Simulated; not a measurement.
# One crystal, many levels of theory: SnO2 (1T monolayer), part 2 of 2

Aim: the gap of SnO2 (1T monolayer) at several levels of theory on one structure, with the time that each takes.

Density functionals, hybrids and G0W0, plane waves, PAW. Known limits of the many-body steps: finite bands, screening cutoff and k mesh; no spin-orbit coupling in G0W0; screening cutoff under 40 eV in some runs; crude mesh.

So far. Step 5 (HSE06 on the 6×6×1 mesh): Over mesh and listed points the gap is 4.416 eV, from k = (0.233, 0.233, 0.000) to k = Γ. The least direct gap found is 4.982 eV, at k = (0.050, 0.000, 0.000). On the 6×6×1 mesh alone the same run gives 4.445 eV, so that mesh misses an edge of HSE06: 4.445 − 4.416 = +0.029 eV. HSE06 against PBEsol: 4.416 − 2.796 = +1.620 eV. The runs also differ in mesh (9×9×1 and 6×6×1), so how much of this comes from the functional alone is not known.

In doubt: masses and optical values from hybrid runs of this build are listed as unsure (step 8), which bears on the screening that GW takes from such a start.

## Step 7: G0W0@PBEsol, 6×6×1 mesh, 465 empty bands, screening to 90 eV, PAW set soft_1 files

G0W0 replaces the xc potential by a self-energy built once from the orbitals of the start. Levels are corrected in the window of bands that the input names, at points of the mesh.

This step: G0W0 on PBEsol, plane waves, PAW; PAW set soft_1.

Contents of input.yaml:

```yaml
crystal:
  lattice:
    - [3.1913106965, 0.0, 0.0]
    - [-1.5956553482, 2.7637561345, 0.0]
    - [0.0, 0.0, 27.2]
  atoms:
    - { symbol: Sn, position: [0.0, 0.0, 0.5] }
    - { symbol: O, position: [0.3333333333, 0.6666666667, 0.5369635201] }
    - { symbol: O, position: [0.6666666667, 0.3333333333, 0.4630364799] }
  periodic: [true, true, false]
kpoints:
  mp_grid: { grid: [6, 6, 1] }
hamiltonian:
  xc: pbesol
  pseudopotentials: { kind: paw, paw: { folder: soft_1 }, xc_functional: pbe }
scf:
  occupations: { method: fixed }
  convergence: { dr2_threshold: 1.0e-10 }
gw:
  n_empty_bands: 465
  ecut_chi: 90.0
  qp_bands: [v2, c2]
  qp_kpoints: band_edges
  screening: { model: contour_deformation }
```

On the command line:

```
$ dft run input.yaml --threads 4 --pin off --max-ram 17510MiB --backend cpu --events-out ev --progress --plain --runs-dir out
```

Numbers of over 12 decimals in the logs are rounded to 6 here.

The program printed:

```text
[...]
Crystal: 3 atoms, lattice volume = 239.904 Å³
Basis set: ecut = 420 eV, 4759 PW (Γ)
Bands: 17, of which v1, the nominal top of the filled ones, is band 13 counted from 1 (12 counted from 0)
Symmetry: 12 space group operations
[...]
k-points: 7 of 36
[...]
1    15     -1.7047    -9.1917    -3.4006   -13.9794  0.8226    -0.2935    -0.3177  root
[...]
6    12     -8.5476   -26.1851     4.5255   -20.5370  0.7477    -9.6963    -9.6702  root
     6    13     -8.5476   -26.1851     4.5255   -20.5370  0.7477    -9.6963    -9.6702  root
     6    14     -1.8720   -15.1059    -3.9145   -21.0335  0.7808     0.2163     0.1412  root
     6    15      1.5988    -8.5745    -4.4944   -14.6396  0.7760     3.1809     3.1695  root
[key lines of the parts left out:]
SCF converged after 10 iterations
Free energy (F): -7071.076332 eV
Fermi energy:    -8.422911 eV
```

Elapsed: 2.3 min, on 4 threads of Arm Neoverse V1, shared host; peak memory 2.3 GiB.

This step gave:

* bands summed: 478
* plane waves in the screening matrix: 505
* G0W0 gap over the corrected points: 5.229 eV
* k of the valence top: 0.1667, 0.3333, 0
* k of the conduction bottom: 0, 0, 0
* starting gap on the mesh: 2.820 eV
* Z at the valence top: 0.7471
* Z at the conduction bottom: 0.8197
* least direct G0W0 gap over the corrected points: 5.810 eV

Over all 7 irreducible mesh points the G0W0 gap is 5.229 eV, from k = (0.167, 0.333, 0.000) to k = Γ. The PBEsol gap of this run on the mesh is 2.820 eV. The two states that bound the G0W0 gap lie that far apart at the start, so the correction of the gap is 5.229 − 2.820 = +2.409 eV.

## Step 8: G0W0@HSE06, 6×6×1 mesh, 216 empty bands, screening to 54 eV, PAW set soft_1 files

This step: G0W0 on HSE06, plane waves, PAW; PAW set soft_1.

input.yaml, the sections that differ from step 7:

```yaml
hamiltonian:
  xc: hse06
  pseudopotentials: { kind: paw, paw: { folder: soft_1 } }
scf:
  occupations: { method: fixed }
gw:
  n_empty_bands: 216
  ecut_chi: 54.0
  qp_bands: [v2, c2]
  qp_kpoints: band_edges
  screening: { model: contour_deformation }
# crystal, kpoints: as in step 7
```

The program printed:

```text
[...]
Crystal: 3 atoms, lattice volume = 239.904 Å³
Basis set: ecut = 420 eV, 4759 PW (Γ)
Bands: 17, of which v1, the nominal top of the filled ones, is band 13 counted from 1 (12 counted from 0)
Symmetry: 12 space group operations
[...]
k-points: 7 of 36
[...]
SCF iter   4: F=-7158.603133 eV  HF=-7158.603622 eV  |F-HF|=4.90e-4  |Δ(HF+E_count)|=   7.98e-3  Δρ=7.53e-4  dr2=6.16e-4  ethr=4.26e-4  ⟨swp⟩=2.3  Hψ=563  notcnv=0  defer=2
[...]
1    14     -3.9194   -13.3769    -2.4505   -17.4184  0.8528    -2.3112    -2.3285  root
     1    15     -1.0890    -8.0917    -2.8261   -12.1579  0.8661     0.1640     0.1511  root
[...]
6    12     -9.7366   -26.2791     4.0628   -21.9254  0.7978   -10.0285   -10.0276  root
     6    13     -9.7366   -26.2791     4.0628   -21.9254  0.7978   -10.0285   -10.0276  root
     6    14     -0.9745   -14.5348    -3.2284   -19.8123  0.8308     1.1208     1.0746  root
     6    15      2.5212    -7.7890    -3.6065   -12.7590  0.8305     3.9085     3.8848  root
[key lines of the parts left out:]
Free energy (F): -7162.236604 eV
Fermi energy:    -9.627219 eV
```

The job ended after 2.8 min (4 threads; peak memory 2.6 GiB; 10 min of CPU time).

This step gave:

| Item | Value |
| --- | --- |
| bands summed | 229 |
| plane waves in the screening matrix | 183 |
| G0W0 gap over the corrected points | 6.092 eV |
| k of the valence top | 0.1667, 0.3333, 0 |
| k of the conduction bottom | 0, 0, 0 |
| starting gap on the mesh | 4.445 eV |
| Z at the valence top | 0.7970 |
| Z at the conduction bottom | 0.8629 |
| least direct G0W0 gap over the corrected points | 6.590 eV |

Over all 7 irreducible mesh points the G0W0 gap is 6.092 eV, from k = (0.167, 0.333, 0.000) to k = Γ. The HSE06 gap of this run on the mesh is 4.445 eV. The two states that bound the G0W0 gap lie that far apart at the start, so the correction of the gap is 6.092 − 4.445 = +1.647 eV. G0W0@HSE06 against G0W0@PBEsol with 229 bands (a further run, in the table below): 6.092 − 5.232 = +0.860 eV, with the same mesh, files and cutoffs, and both edges at the same k points.

## Step 9: All levels together

Each gap is the least one over the points named; times are wall times on shared hosts, not benchmarks. A G0W0 time includes the run's own self-consistent start. Runs with listed points see these and the mesh alone, so an edge that moves elsewhere is missed. Rows marked * are further runs, not shown as steps, whose inputs differ from the G0W0 step on the same start in the columns given; solver thresholds can differ too.

```csv
level,mesh,"files, cutoff","bands summed, screening",points,gap (eV),valence top,conduction bottom,least direct gap (eV),time
PBEsol,9×9×1,"soft_1 PAW, 420 eV",-,mesh and path,2.796,"(0.233, 0.233, 0.000)",Γ,3.397,2.4 s
PBEsol+SOC,9×9×1,"soft_1 PAW, 420 eV",-,mesh and path,2.800,"(0.233, 0.233, 0.000)",Γ,3.400,20 s
r2SCAN,9×9×1,"soft_1 PAW, 500 eV",-,mesh and listed points,3.409,"(0.233, 0.233, 0.000)",Γ,4.001,4.4 s
HSE06,6×6×1,"soft_1 PAW, 420 eV",-,mesh and listed points,4.416,"(0.233, 0.233, 0.000)",Γ,4.982,41 s
PBE0,6×6×1,"soft_1 PAW, 420 eV",-,mesh and listed points,5.160,"(0.233, 0.233, 0.000)",Γ,5.724,40 s
G0W0@PBEsol*,6×6×1,"soft_1 PAW, 420 eV","89, 27 eV",all 7 irreducible mesh points,5.681,"(0.167, 0.333, 0.000)",Γ,6.128,9.2 s
G0W0@PBEsol*,6×6×1,"soft_1 PAW, 420 eV","229, 54 eV",all 7 irreducible mesh points,5.232,"(0.167, 0.333, 0.000)",Γ,5.758,30 s
G0W0@PBEsol,6×6×1,"soft_1 PAW, 420 eV","478, 90 eV",all 7 irreducible mesh points,5.229,"(0.167, 0.333, 0.000)",Γ,5.810,2.3 min
G0W0@PBEsol*,6×6×1,"soft_1 PAW, 420 eV","867, 135 eV",all 7 irreducible mesh points,5.290,"(0.167, 0.333, 0.000)",Γ,5.857,9.9 min
G0W0@PBEsol*,9×9×1,"soft_1 PAW, 420 eV","229, 54 eV",all 12 irreducible mesh points,5.215,"(0.222, 0.222, 0.000)",Γ,5.756,1.8 min
G0W0@PBEsol*,3×3×1,"soft_1 PAW, 420 eV","229, 54 eV",all 3 irreducible mesh points,5.060,"(0.333, 0.333, 0.000)",Γ,5.513,7.4 s
G0W0@HSE06,6×6×1,"soft_1 PAW, 420 eV","229, 54 eV",all 7 irreducible mesh points,6.092,"(0.167, 0.333, 0.000)",Γ,6.590,2.8 min
```

## Step 10: Outcome

| Quantity | Value |
| --- | --- |
| PBEsol, over mesh and path | 2.796 eV |
| PBEsol+SOC, over mesh and path | 2.800 eV |
| r2SCAN, over mesh and listed points | 3.409 eV |
| HSE06, over mesh and listed points | 4.416 eV |
| PBE0, over mesh and listed points | 5.160 eV |
| G0W0@PBEsol (478 bands, 6×6×1), over all 7 irreducible mesh points | 5.229 eV |
| G0W0@HSE06, over all 7 irreducible mesh points | 6.092 eV |
| known limits | finite bands, screening cutoff and k mesh; no spin-orbit coupling in G0W0; screening cutoff under 40 eV in some runs; crude mesh |

What this shows: The rows run from 2.796 eV (PBEsol) to 6.092 eV (G0W0@HSE06). They differ in mesh, plane-wave cutoff, bands and screening cutoff of G0W0 and the points over which the gap was sought as well as in level, so only pairs that share these are like for like. PBEsol+SOC against PBEsol: 2.800 − 2.796 = +0.004 eV, with the same mesh, set of files (read in its fully relativistic form for the spin-orbit run) and cutoff, and both edges at the same k points. PBE0 against HSE06: 5.160 − 4.416 = +0.744 eV, with the same mesh, files and cutoff, and both edges at the same k points. G0W0@HSE06 against G0W0@PBEsol with 229 bands: 6.092 − 5.232 = +0.860 eV, with the same mesh, files and cutoffs, and both edges at the same k points. G0W0@PBEsol (478 bands, 6×6×1) moves the gap of its own start on the mesh by 5.229 − 2.820 = +2.409 eV, between the same two levels. Over mesh and path, PBEsol puts the valence top at k = (0.233, 0.233, 0.000), where no G0W0 correction was computed. The G0W0 gap over the whole zone is therefore not known from this run; at its settings it can only be equal to or under the 5.229 eV found, and no correction is carried over from another point. For the start itself the gap is 2.796 eV over mesh and path and 2.820 eV on the mesh of the G0W0 run, in runs that differ in mesh (9×9×1 and 6×6×1). G0W0@HSE06 moves the gap of its own start on the mesh by 6.092 − 4.445 = +1.647 eV, between the same two levels. Over mesh and listed points, HSE06 puts the valence top at k = (0.233, 0.233, 0.000), where no G0W0 correction was computed. The G0W0 gap over the whole zone is therefore not known from this run; at its settings it can only be equal to or under the 6.092 eV found, and no correction is carried over from another point. For the start itself the gap is 4.416 eV over mesh and listed points and 4.445 eV on the mesh of the G0W0 run. What spin-orbit coupling does to the G0W0 levels was not computed, so no sum with the G0W0 gap is formed. For G0W0@PBEsol: from 89 bands and 27 eV to 867 bands and 135 eV the gap moves by 5.290 − 5.681 = −0.391 eV (rung by rung 5.681, 5.232, 5.229, 5.290 eV); bands and screening cutoff rise together, so their parts are not told apart. The gap turns back along the series (5.681, 5.232, 5.229, 5.290 eV), so no line is drawn and the limit is not known. The other G0W0 rows are shown at one basis each (229 bands), so their distance from the limit is not known here. With the 9×9×1 mesh in place of the 6×6×1 mesh and all else as in the G0W0@PBEsol row with 229 bands, the gap differs by 5.215 − 5.232 = −0.017 eV, and that of the start by 2.803 − 2.820 = −0.017 eV; an edge lies at another k point, so this need not be the shift of one pair of states. With the 3×3×1 mesh in place of the 6×6×1 mesh and all else as in the G0W0@PBEsol row with 229 bands, the gap differs by 5.060 − 5.232 = −0.172 eV, and that of the start by 2.916 − 2.820 = +0.096 eV; an edge lies at another k point, so this need not be the shift of one pair of states. The G0W0 runs are scalar-relativistic. G0W0 is shown with one set of atomic data (soft_1 PAW), so the error from the files is not known here. A screening cutoff under 40 eV is crude: G0W0@PBEsol with 89 bands at 27 eV. The 3×3×1 mesh is crude for this cell: the images of its supercell lie only 10 Å apart.

[Paths, hosts, dates, memory and timing lines, banners, echoed tables and standing remarks are left out of the program output.]

[Logs are printed without paths, hosts, clocks, repeated set-up lines and the standing remarks that a program may print on its own settings, such as how far it seeks lower states.]

[Runs of the session that timed out or met a known fault of the program may be left out.]

[Cells called generated may have been cut or substituted from an entry of the Crystallography Open Database or the Materials Project.]

[Hosts, paths, dates, database ids (printed as entryN), source tags and the programs' standing remarks are cut or masked in the printed files.]
